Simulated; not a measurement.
**The NbSi2As4 monolayer between two gates**

Wanted: Fermi level and gate voltage of the NbSi2As4 monolayer as it is charged.

Program: an electronic-structure code. Level of theory: plane-wave DFT, PBE-D3(BJ), built-in PAW, in the first sound run; inputs show where later runs differ. Results are calculated unless marked as measured.

## (1) The starting structure

The cell holds 7 atoms: 4 As, 2 Si and 1 Nb. Its edges and angles: a = 3.630 Å, b = 3.630 Å, c = 49.414 Å, α = 90.0°, β = 90.0°, γ = 120.0°. Vacuum lies along c.

Structure file:

```cif
data_structure
_symmetry_space_group_name_H-M 'P 1'
_symmetry_Int_Tables_number 1
_cell_length_a 3.6300
_cell_length_b 3.6300
_cell_length_c 49.4144
_cell_angle_alpha 90.000
_cell_angle_beta 90.000
_cell_angle_gamma 120.000
_cell_volume 563.89
loop_
_atom_site_label
_atom_site_type_symbol
_atom_site_fract_x
_atom_site_fract_y
_atom_site_fract_z
_atom_site_occupancy
As1 As 0.00000 0.00000 0.40676 1
Si2 Si 0.33333 0.66667 0.42218 1
As3 As 0.33333 0.66667 0.46731 1
Nb4 Nb 0.00000 0.00000 0.50000 1
As5 As 0.33333 0.66667 0.53269 1
Si6 Si 0.33333 0.66667 0.57782 1
As7 As 0.00000 0.00000 0.59324 1
```

## (2) Relaxing the slab

The starting cell is a guess, so the in-plane lattice and the atoms are relaxed first, with the slab cut off from its images along the normal.

Contents of input.yaml:

```yaml
crystal:
  lattice:
    - [3.63, 0.0, 0.0]
    - [-1.815, 3.1436722157, 0.0]
    - [0.0, 0.0, 49.414432004]
  atoms:
    - { symbol: As, position: [0.0, 0.0, 0.4067637568] }
    - { symbol: Si, position: [0.3333333333, 0.6666666667, 0.4221837686] }
    - { symbol: As, position: [0.3333333333, 0.6666666667, 0.467312285] }
    - { symbol: Nb, position: [0.0, 0.0, 0.5], spin: 1.0 }
    - { symbol: As, position: [0.3333333333, 0.6666666667, 0.532687715] }
    - { symbol: Si, position: [0.3333333333, 0.6666666667, 0.5778162314] }
    - { symbol: As, position: [0.0, 0.0, 0.5932362432] }
  periodic: [true, true, false]
magnetization:
  spin_polarized: true
kpoints:
  mp_grid: { grid: [12, 12, 1] }
hamiltonian:
  xc: pbe
  dispersion: d3bj
scf:
  occupations: { method: fermi_dirac, width: 0.05 }
  convergence: { dr2_threshold: 1.0e-09 }
relax:
  f_tol: 0.004
  max_steps: 90
  cell: {}
output:
  write_potential: true
  write_density: true
  volumetric_format: npy
```

Run with:

```console
$ dft run input.yaml --threads 4 --pin off --max-ram 12288MiB --backend cpu --events-out ev --progress --plain --runs-dir out
```

Numbers of over 12 decimals in the logs are rounded to 6 here.

Output:

```text
Warning: relax.cell: scf.convergence.dr2_threshold = 1e-9 eV is looser than the 1.89602010633e-10 eV advised for a relaxation that steers and ends on the stress (1e-10 eV for each atom of the cell: 7, times the square of relax.cell.stress_2d_tol = 0.05 N/m over 19.2 Å (the atoms' height at the walk's start and 5 Å past either face), 2.602e-2 GPa, over a crystal's default 0.05). What an SCF threshold leaves in a stress goes as its square root, and in the free energy as the threshold itself, and one threshold admits the most on a small cell: [figures from the program's tests cut] Set scf.convergence.dr2_threshold to 1.89602010633e-10 eV or tighter. [rest of the remark cut]
Engine: dft, aarch64-unknown-linux-gnu
Pseudopotentials: kind: paw
Pseudopotential: As, paw, valence charge 15, recommended cutoff 420 eV (normal), As.paw
Pseudopotential: Si, paw, valence charge 4, recommended cutoff 420 eV (normal), Si.paw
Pseudopotential: Nb, paw, valence charge 13, recommended cutoff 420 eV (normal), Nb.paw
Functional definition: PBE
  parameter kappa = 0.804
  parameter beta = 0.066725
  exchange = pbe_x(kappa = kappa, mu = beta*pi^2/3)
  correlation = pbe_c(beta = beta)
Crystal: 7 atoms, lattice volume = 563.894 Å³
Basis set: ecut = 420 eV, 10905 PW (Γ), exchange–correlation on 50×50×720 points (8 copies of the dense FFT grid, shifted against one another)
Bands: 50, of which v1, the nominal top of the filled ones, is band 41 counted from 1 (40 counted from 0)
Symmetry: 12 space group operations
Space group: P-6m2 (ITA 187), of the structure as read, at distance tolerance 8.3e-5 Å
Magnetic group: BNS 187.209 (UNI 1439), of the structure as read, at distance tolerance 8.3e-5 Å
k-points: 19 of 144 (time reversal used)
Non-local potential: As, projectors of the file, l = 0: 2, l = 1: 2, l = 2: 3, l = 3: 1
Non-local potential: Si, projectors of the file, l = 0: 2, l = 1: 2, l = 2: 2
Non-local potential: Nb, projectors of the file, l = 0: 3, l = 1: 2, l = 2: 2, l = 3: 1
PAW form: soft (Blöchl's): semilocal exchange-correlation on the pseudo side does not see the compensation charge
PAW one-centre angular grid: As, 590 points (default); XC on 64 Gauss nodes
PAW one-centre angular grid: Si, 110 points (default); XC on 64 Gauss nodes
PAW one-centre angular grid: Nb, 590 points (default); XC on 64 Gauss nodes
Initial density: superposition of atomic densities (neutral atoms: chi_scale 0, normalization atom)
Starting moments: Σ|m| = 1 μB on 1 of 7 sites
Initial wavefunctions: pseudopotential atomic-orbital guess
Functional: x = pbe(κ = 0.804, μ = 0.219515), c = pbe(β = 0.066725)
SCF iter   1: F=—  HF=-25251.725224 eV  |F-HF|=—  |Δ(HF+E_count)|=         —  Δρ=1.35e-2 (↑1.35e-2 ↓1.20e-2)  dr2=5.32e0  dr2_m=2.75e-2  M=0.658 μB ∫|m|=0.805 μB  β_m=0.30  ethr=3.10e-3  ⟨swp⟩=14.4  Hψ=11103  notcnv=0  defer=5
Mixer restart at iter 1: flushing history
preconditioner: auto → LDOS  [metal: Δε(μ)=0.069 eV  Ē_g=8.740 eV  σ=0.050 eV  W_gap=0.33  n_scr=30 (ndim 8)  ℏωp=9.0 eV  f_vac=0.730  D(μ)=1.91/eV (n_scr^D=12)]
spin=Collinear: LDOS preconditioning applied to the charge; magnetization (m = ρ↑ − ρ↓) channel mixes plain (no charge-response kernel on spin).
SCF iter   2: F=—  HF=-25250.948795 eV  |F-HF|=—  |Δ(HF+E_count)|=   7.76e-1  Δρ=8.65e-3 (↑8.65e-3 ↓7.83e-3)  dr2=1.74e0  dr2_m=1.35e-2  M=0.658 μB ∫|m|=0.781 μB  β_m=0.51  ethr=3.10e-3  ⟨swp⟩=3.5  Hψ=3176  notcnv=0  defer=91
SCF iter   3: F=—  HF=-25250.748506 eV  |F-HF|=—  |Δ(HF+E_count)|=   2.00e-1  Δρ=2.15e-3 (↑2.06e-3 ↓2.15e-3)  dr2=5.23e-2  dr2_m=2.25e-3  M=0.610 μB ∫|m|=0.700 μB  β_m=0.63  ethr=2.15e-3  ⟨swp⟩=3.4  Hψ=3672  notcnv=0  defer=91
SCF iter   4: F=—  HF=-25250.768748 eV  |F-HF|=—  |Δ(HF+E_count)|=         —  Δρ=1.58e-3 (↑1.58e-3 ↓1.18e-3)  dr2=1.35e-2  dr2_m=8.49e-3  M=0.420 μB ∫|m|=0.483 μB  β_m=0.63  ethr=6.46e-5  ⟨swp⟩=3.5  Hψ=4835  notcnv=0  defer=91
SCF iter   5: F=—  HF=-25250.768710 eV  |F-HF|=—  |Δ(HF+E_count)|=   3.85e-5  Δρ=8.61e-4 (↑8.61e-4 ↓8.43e-4)  dr2=1.16e-3  dr2_m=3.66e-3  M=0.350 μB ∫|m|=0.397 μB  β_m=0.82  ethr=1.66e-5  ⟨swp⟩=3.5  Hψ=3971  notcnv=0  defer=91
SCF iter   6: F=—  HF=-25250.771483 eV  |F-HF|=—  |Δ(HF+E_count)|=   2.77e-3  Δρ=5.79e-4 (↑5.36e-4 ↓5.79e-4)  dr2=1.70e-3  dr2_m=1.53e-3  M=0.261 μB ∫|m|=0.292 μB  β_m=0.90  ethr=1.43e-6  ⟨swp⟩=3.3  Hψ=4357  notcnv=0  defer=91
SCF iter   7: F=—  HF=-25250.773318 eV  |F-HF|=—  |Δ(HF+E_count)|=   1.83e-3  Δρ=2.37e-4 (↑2.05e-4 ↓2.37e-4)  dr2=4.93e-5  dr2_m=2.46e-4  M=0.136 μB ∫|m|=0.147 μB  β_m=0.95  ethr=1.43e-6  ⟨swp⟩=3.1  Hψ=4164  notcnv=0  defer=91
SCF iter   8: F=—  HF=-25250.773976 eV  |F-HF|=—  |Δ(HF+E_count)|=   6.58e-4  Δρ=8.88e-5 (↑8.88e-5 ↓7.55e-5)  dr2=5.05e-5  dr2_m=3.04e-5  M=0.053 μB ∫|m|=0.055 μB  β_m=0.83  ethr=6.08e-8  ⟨swp⟩=5.0  Hψ=4991  notcnv=0  defer=91
SCF iter   9: F=—  HF=-25250.774050 eV  |F-HF|=—  |Δ(HF+E_count)|=   7.44e-5  Δρ=4.11e-5 (↑4.11e-5 ↓3.31e-5)  dr2=1.05e-5  dr2_m=6.36e-6  M=0.023 μB ∫|m|=0.024 μB  β_m=0.92  ethr=6.08e-8  ⟨swp⟩=3.0  Hψ=4083  notcnv=0  defer=91
SCF iter  10: F=—  HF=-25250.774073 eV  |F-HF|=—  |Δ(HF+E_count)|=   2.28e-5  Δρ=9.23e-6 (↑9.23e-6 ↓9.23e-6)  dr2=1.33e-6  dr2_m=2.58e-7  M=0.004 μB ∫|m|=0.004 μB  β_m=0.84  ethr=1.29e-8  ⟨swp⟩=3.7  Hψ=4173  notcnv=0  defer=91
SCF iter  11: F=—  HF=-25250.774073 eV  |F-HF|=—  |Δ(HF+E_count)|=   2.35e-7  Δρ=3.33e-6 (↑3.00e-6 ↓3.33e-6)  dr2=1.75e-7  dr2_m=2.56e-8  M=0.000 μB ∫|m|=0.000 μB  β_m=0.78  ethr=1.64e-9  ⟨swp⟩=3.4  Hψ=4295  notcnv=0  defer=91
SCF iter  12: F=—  HF=-25250.774073 eV  |F-HF|=—  |Δ(HF+E_count)|=   5.20e-8  Δρ=1.43e-6 (↑1.33e-6 ↓1.43e-6)  dr2=1.67e-8  dr2_m=6.40e-9  M=0.000 μB ∫|m|=0.000 μB  β_m=0.79  ethr=2.16e-10  ⟨swp⟩=3.5  Hψ=4200  notcnv=0  defer=91
SCF iter  13: F=—  HF=-25250.774073 eV  |F-HF|=—  |Δ(HF+E_count)|=   3.44e-8  Δρ=6.23e-7 (↑5.41e-7 ↓6.23e-7)  dr2=2.94e-9  dr2_m=1.27e-9  M=0.000 μB ∫|m|=0.000 μB  β_m=0.78  ethr=2.06e-11  ⟨swp⟩=3.3  Hψ=4165  notcnv=0  defer=91
SCF iter  14: F=—  HF=-25250.774073 eV  |F-HF|=—  |Δ(HF+E_count)|=   1.12e-8  Δρ=1.09e-7 (↑1.03e-7 ↓1.09e-7)  dr2=9.46e-11  dr2_m=2.71e-11  M=0.000 μB ∫|m|=0.000 μB  β_m=0.88  ethr=3.64e-12  ⟨swp⟩=3.7  Hψ=4239  notcnv=0  defer=91
SCF iter  15: F=-25250.774073 eV  HF=-25250.774073 eV  |F-HF|=3.42e-10  |Δ(HF+E_count)|=   1.97e-9  Δρ=2.65e-8 (↑2.65e-8 ↓2.21e-8)  dr2=2.61e-11  dr2_m=7.14e-13  M=-0.000 μB ∫|m|=0.000 μB  ethr=1.00e-12  ⟨swp⟩=7.9  Hψ=11685  notcnv=0
[...]
relax step   4: F+E_penalty+E_count = -25252.12976614 eV  Δ(F+E_penalty+E_count) = -4.916e-3 eV  max|allowed force component| = 7.132e-2 eV/Å  Δτ_max = 0.0105 Å  P = +0.090 N/m  Ω = 561.554 Å³  energy of the carried Pulay correction = +8.903e-5 eV  fix = [c, alpha, beta]  reactions: c +0.000 N/m  (10 SCF iters, accepted)
[...]
relax step   5: F+E_penalty+E_count = -25252.13013794 eV  Δ(F+E_penalty+E_count) = -3.718e-4 eV  max|allowed force component| = 1.275e-2 eV/Å  Δτ_max = 0.0035 Å  P = -0.016 N/m  Ω = 562.292 Å³  energy of the carried Pulay correction = +6.094e-5 eV  fix = [c, alpha, beta]  reactions: c -0.000 N/m  (8 SCF iters, accepted)
[...]
relax step   6: F+E_penalty+E_count = -25252.13014609 eV  Δ(F+E_penalty+E_count) = -8.152e-6 eV  max|allowed force component| = 2.797e-4 eV/Å  Δτ_max = 0.0006 Å  P = -0.001 N/m  Ω = 562.303 Å³  energy of the carried Pulay correction = +6.051e-5 eV  fix = [c, alpha, beta]  reactions: c -0.000 N/m  (6 SCF iters, accepted)
Initial wavefunctions: pseudopotential atomic-orbital guess (no wavefunctions were taken with the density)
iter 1 solved again at ethr=1.19e-6 eV; its pass at ethr=3.10e-3 eV (dr2=9.65e-4 eV) is discarded
SCF iter   1: F=—  HF=-25252.130062 eV  |F-HF|=—  |Δ(HF+E_count)|=         —  Δρ=1.06e-6 (↑1.06e-6 ↓1.04e-6)  dr2=1.03e-8  dr2_m=4.73e-11  M=-0.000 μB ∫|m|=0.000 μB  β_m=0.65  ethr=1.19e-6  ⟨swp⟩=6.9  Hψ=18490  notcnv=0
eigensolver tolerance schedule: the retry pair's looser diagonalisation over-reported the residual by 93677.22 of it (diagonalisation noise at an unbounded share of the residual, at the tolerance the schedule requests for it); recorded, not acted on — ethr = c·dr2/N_el stays at c = 1.0e-1
preconditioner: auto → LDOS  [metal: Δε(μ)=0.059 eV  Ē_g=8.141 eV  σ=0.050 eV  W_gap=0.29  n_scr=26 (ndim 8)  ℏωp=9.0 eV  f_vac=0.721  D(μ)=3.10/eV (n_scr^D=14)]
spin=Collinear: LDOS preconditioning applied to the charge; magnetization (m = ρ↑ − ρ↓) channel mixes plain (no charge-response kernel on spin).
SCF iter   2: F=—  HF=-25252.130088 eV  |F-HF|=—  |Δ(HF+E_count)|=   2.61e-5  Δρ=6.87e-7 (↑6.80e-7 ↓6.87e-7)  dr2=7.94e-9  dr2_m=3.54e-11  M=-0.000 μB ∫|m|=0.000 μB  β_m=0.38  ethr=1.27e-11  ⟨swp⟩=6.7  Hψ=8045  notcnv=0
SCF iter   3: F=—  HF=-25252.130088 eV  |F-HF|=—  |Δ(HF+E_count)|=   1.31e-9  Δρ=4.24e-7 (↑4.18e-7 ↓4.24e-7)  dr2=1.54e-9  dr2_m=3.30e-11  M=-0.000 μB ∫|m|=0.000 μB  β_m=0.69  ethr=9.80e-12  ⟨swp⟩=3.1  Hψ=3729  notcnv=0
SCF iter   4: F=-25252.130088 eV  HF=-25252.130088 eV  |F-HF|=1.37e-9  |Δ(HF+E_count)|=  6.62e-10  Δρ=1.10e-7 (↑1.10e-7 ↓8.47e-8)  dr2=4.16e-10  dr2_m=7.99e-12  M=-0.000 μB ∫|m|=0.000 μB  ethr=1.23e-12  ⟨swp⟩=13.2  Hψ=15060  notcnv=0
the starting moments were not kept: the SCF closed with an absolute magnetisation of 4.6e-5 μB, where they sum to 1 μB in size (1 site). That is at most 0.1 of that sum. Measured as dr2_m measures the in/out step, that magnetisation stands 3.0e-10 eV from none, at or under the dr2_threshold of 1.0e-9 eV: it is no larger than a step whose dr2_m would equal this threshold.
SCF 7 converged in 4 iterations: F = -25252.130088 eV  dr2 = 4.16e-10
relax step   7: F+E_penalty+E_count = -25252.13008809 eV  Δ(F+E_penalty+E_count) = +5.799e-5 eV  max|allowed force component| = 2.777e-4 eV/Å  Δτ_max = 0.0000 Å  P = -0.004 N/m  Ω = 562.303 Å³  fix = [c, alpha, beta]  reactions: c -0.000 N/m  stress off target by 3.53e-3 N/m on what of the cell is left free  SCF on the basis re-selected at this cell (its energy is not comparable with the rows above)  (4 SCF iters)
basis re-selected at this cell: Δ(F+E_penalty+E_count) = +5.799e-5 eV, ΔP = -0.002 N/m vs the last step (what re-selecting the basis moved, of the pressure what is left beyond the Pulay correction that the steps carried, after the strain that the cell walked since its last selection, with what the two solves' SCF thresholds leave and, on support functions, any second-order correction that the steps lacked; it is no m [...]
SCF converged after 4 iterations
Magnetization: -0.0000 μB (40.5000 up, 40.5000 down)
Absolute magnetization: 0.0000 μB (∫|ρ↑−ρ↓|, with the PAW one-centre terms)
Spin contamination: 0.0000 ħ² per cell (⟨S²⟩ above its minimum at these occupations)
Per-site moments (μB) at R_I (Å): [(-2.502643703128886e-7, 0.975826), (-6.566737371688366e-7, 0.965708), (3.7085311781955027e-7, 0.965708), (-2.3653822728258475e-5, 1.074315), (3.7085311769469163e-7, 0.965708), (-6.566737371710338e-7, 0.965708), (-2.5026437014754026e-7, 0.975826)]
Free energy (F): -25252.130088 eV
Harris-Foulkes:  -25252.130088 eV  (|F-HF|=1.37e-9)
Internal energy: -25252.104610 eV  (E = F + TS)
E sigma→0 (E₀):  -25252.117349 eV
Entropy (-TS):   -0.025478 eV (-3.640 meV/atom)
Fermi energy:    -4.994934 eV
--- Per-component energies (eV) ---
  E_band       = -2262.959625
  E_kinetic    = 889.542267
  E_local      = -446551.057728  (includes V_loc(G=0)·N_el)
  E_nonlocal   = -2510.805967
  E_hartree    = 222859.286124
  E_xc         = -603.688864
  E_vxc        = -624.676779  (∫ρ·V_xc dr)
  E_paw        = -11439.857213  (= ΣΔE_a)
  E_vpaw       = 815.472547  (= ΣTr[D̂ρ^β])
  E_aug_tail   = 0.000051  (compensation charges beyond the density's cutoff)
  E_ewald      = 212107.002180
  E_disp       = -2.525460  (pairwise vdW)
  E_smearing   = -0.025478  (= −TS)
  E_closure    = 0.000000  (closes the sum)
  Σ components = -25252.130088   (vs F -25252.130088, Δ=0.00e0)
--- Forces (eV/Å), atoms counted from 1 ---
  atom   1  As    -0.00000000     0.00000000     0.00010761
  atom   2  Si     0.00000000    -0.00000000    -0.00015588
  atom   3  As     0.00000000     0.00000000     0.00027772
  atom   4  Nb    -0.00000000     0.00000000    -0.00000000
  atom   5  As     0.00000000     0.00000000    -0.00027772
  atom   6  Si     0.00000000    -0.00000000     0.00015588
  atom   7  As     0.00000000     0.00000000    -0.00010761
  max |Σ_I F_I| component: 5.44e-16 eV/Å
--- 2D stress c σ (N/m, compression-positive) ---
       -0.003526       0.000000      -0.000000
        0.000000      -0.003526       0.000000
       -0.000000       0.000000      -0.000000
  P = ½ c Tr σ = -0.0035 N/m
--- Band table (eV; the first three rows and the last of 38) ---
  k-point 0 ↑: bands = [... 37 lower, -5.5655, -5.2418, -5.2418, -4.7116, -2.5178, -2.4492, -2.0856, -2.0856, ... 5 higher]
  k-point 1 ↑: bands = [... 37 lower, -5.7450, -5.3819, -5.3795, -4.6925, -2.4109, -2.3577, -1.8927, -1.8358, ... 5 higher]
  k-point 2 ↑: bands = [... 37 lower, -6.0512, -5.7017, -5.7002, -4.8251, -2.8256, -2.7698, -1.8667, -1.8444, ... 5 higher]
  k-point 18 ↓: bands = [... 37 lower, -7.4619, -6.4228, -5.6559, -4.3546, -3.4746, -3.3216, -3.0556, -2.4291, ... 5 higher]
  the weakly bound empty levels are not read free of the cell's end (no_gap_told)
--- Relaxed structure (6 steps of the walk, 6 accepted, 1 SCFs on fresh bases) ---
  F+E_penalty+E_count = -25252.13008809 eV   max|allowed force component| = 2.777e-4 eV/Å   (the final SCF, on the basis selected at the relaxed cell)
  cell:  # Å, volume = 562.3031 Å³
    - [3.624875, 0, 0]
    - [-1.812437, 3.139234, 0]
    - [0, 0, 49.414432004]
  atoms:
    - { symbol: As, position: [9.43480072428369e-18, -5.3634759350533234e-17, 0.398933] }
    - { symbol: Si, position: [0.333333, 0.666667, 0.421252] }
    - { symbol: As, position: [0.333333, 0.666667, 0.468629] }
    - { symbol: Nb, position: [1.0573552618554984e-17, -5.1357255561990646e-17, 0.5] }
    - { symbol: As, position: [0.333333, 0.666667, 0.531371] }
    - { symbol: Si, position: [0.333333, 0.666667, 0.578748] }
    - { symbol: As, position: [1.1712304512826287e-17, -4.907975177344804e-17, 0.601067] }
```

Elapsed: 3.8 min, on 4 threads of Arm Neoverse V2, shared host; peak memory 1.5 GiB.

The steps of the relaxation:

```
step  energy less that of the first step (eV)  largest force component (eV/Å)  volume (Å³)
   1                                   0.0000                          3.1666       563.89
   2                                  -1.1800                          0.8899       559.64
   3                                  -1.3508                          0.1851       557.07
   4                                  -1.3557                          0.0713       561.55
   5                                  -1.3561                          0.0127       562.29
   6                                  -1.3561                          0.0003       562.30
  7*                                  -1.3560                          0.0003       562.30
```

Relaxation steps marked * repeat the geometry before them on a plane-wave basis chosen anew for their cell, so energy and pressure can jump there.

Forces are held to the 12 operations that the run works with; a distortion that breaks them can't arise in this run.

```
cell as run  before  after  change
      a (Å)   3.630  3.625  -0.1 %
      b (Å)   3.630  3.625  -0.1 %
```

The atoms that moved most (Å, along periodic axes as changes of fractional coordinates times the final cell, across vacuum about the mean position):

```
atom     dx     dy      dz  length
 As1  0.000  0.000  -0.387   0.387
 As7  0.000  0.000   0.387   0.387
 As5  0.000  0.000  -0.065   0.065
 As3  0.000  0.000   0.065   0.065
 Si2  0.000  0.000  -0.046   0.046
 Si6  0.000  0.000   0.046   0.046
```

This step gave:

| Item | Value |
| --- | --- |
| energy at zero smearing | -25252.1173 eV |

The lattice constant a goes from 3.630 to 3.625 Å.

[end of part 1 of 5]

[Logs are printed without paths, hosts, clocks, repeated set-up lines and the standing remarks that a program may print on its own settings, such as how far it seeks lower states.]

[Hosts, paths, dates, database ids (printed as entryN), source tags and the programs' standing remarks are cut or masked in the printed files.]

[Maps of the electrostatic potential energy from the program leave out the sawtooth potential of an applied field or a dipole correction, so their vacuum need not be flat; planar profiles and work functions include it.]
